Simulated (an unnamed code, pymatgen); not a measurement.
# BaTl: calculated diffraction lines

Space group Fd-3m (no. 227, origin choice 1), a = 8.4000 Å.

| site | atom | x | y | z |
| --- | --- | --- | --- | --- |
| 8b | Tl | 1/4 | 3/4 | 1/4 |
| 8a | Ba | 1/4 | 1/4 | 1/4 |

A made-up structure: cell and coordinates come from a r2SCAN relaxation of a made-up starting structure.

Q: Which lines appear with neutrons of λ = 1.5402 Å between 5° and 80°, and how strong are they (lines of intensity 1 or more; no thermal factor)?

```csv
2θ (°),d (Å),I,hkl
18.273,4.8498,6.2,111
30.058,2.9699,100.0,220
35.403,2.5327,5.3,311
43.026,2.1000,25.9,400
47.108,1.9271,3.2,331
53.376,1.7147,72.1,422
56.898,1.6166,3.1,"511, 333"
62.478,1.4849,28.2,440
65.691,1.4199,3.8,531
70.876,1.3282,47.4,620
73.908,1.2810,1.6,533
78.864,1.2124,13.9,444
```

The strongest lines are 220 at 30.06°, 422 at 53.38° and 620 at 70.88°. These are simulated lines (pymatgen; kinematic powder neutron diffraction, constant wavelength, bound coherent scattering lengths of natural elements, Lorentz factor 1/(sin² θ cos θ), nuclear scattering alone).

Intensity goes as |F|² × multiplicity × Lorentz factor, with F = Σ b exp(−B s²) × Σ exp 2πi(hx + ky + lz) over the elements, s = sin θ/λ (b in fm):

| hkl | s (Å⁻¹) | Tl: b·T × phase sum | Ba: b·T × phase sum | abs F | m | L | I |
| --- | --- | --- | --- | --- | --- | --- | --- |
| 220 | 0.168 | 8.78 × (8.00) | 5.07 × (8.00) | 110.8 | 12 | 15.4 | 100.0 |
| 440 | 0.337 | 8.78 × (8.00) | 5.07 × (8.00) | 110.8 | 12 | 4.3 | 28.2 |
| 111 | 0.103 | 8.78 × (-4.00+4.00i) | 5.07 × (4.00-4.00i) | 21.0 | 8 | 40.2 | 6.2 |

For 220, |F| is 100 % of what all atoms in phase would give; for 111 it is 19 %.

Measured cost of the runs behind these results (BaTl), all on 4 threads of Intel Xeon Platinum 8559C (Emerald Rapids), shared host:

| program | run | level | atoms | k-mesh | cutoff | wall time |
| --- | --- | --- | --- | --- | --- | --- |
| pymatgen | neutron powder pattern | – | – | – | – | 1.1 s |
| unnamed code | cell relaxation | r2SCAN | 4 | 6×6×6 | 500 eV | 7.1 s |

[Logs are printed without paths, hosts, clocks, repeated set-up lines and the standing remarks that a program may print on its own settings, such as how far it seeks lower states.]

[A formula made up here can match a known compound.]
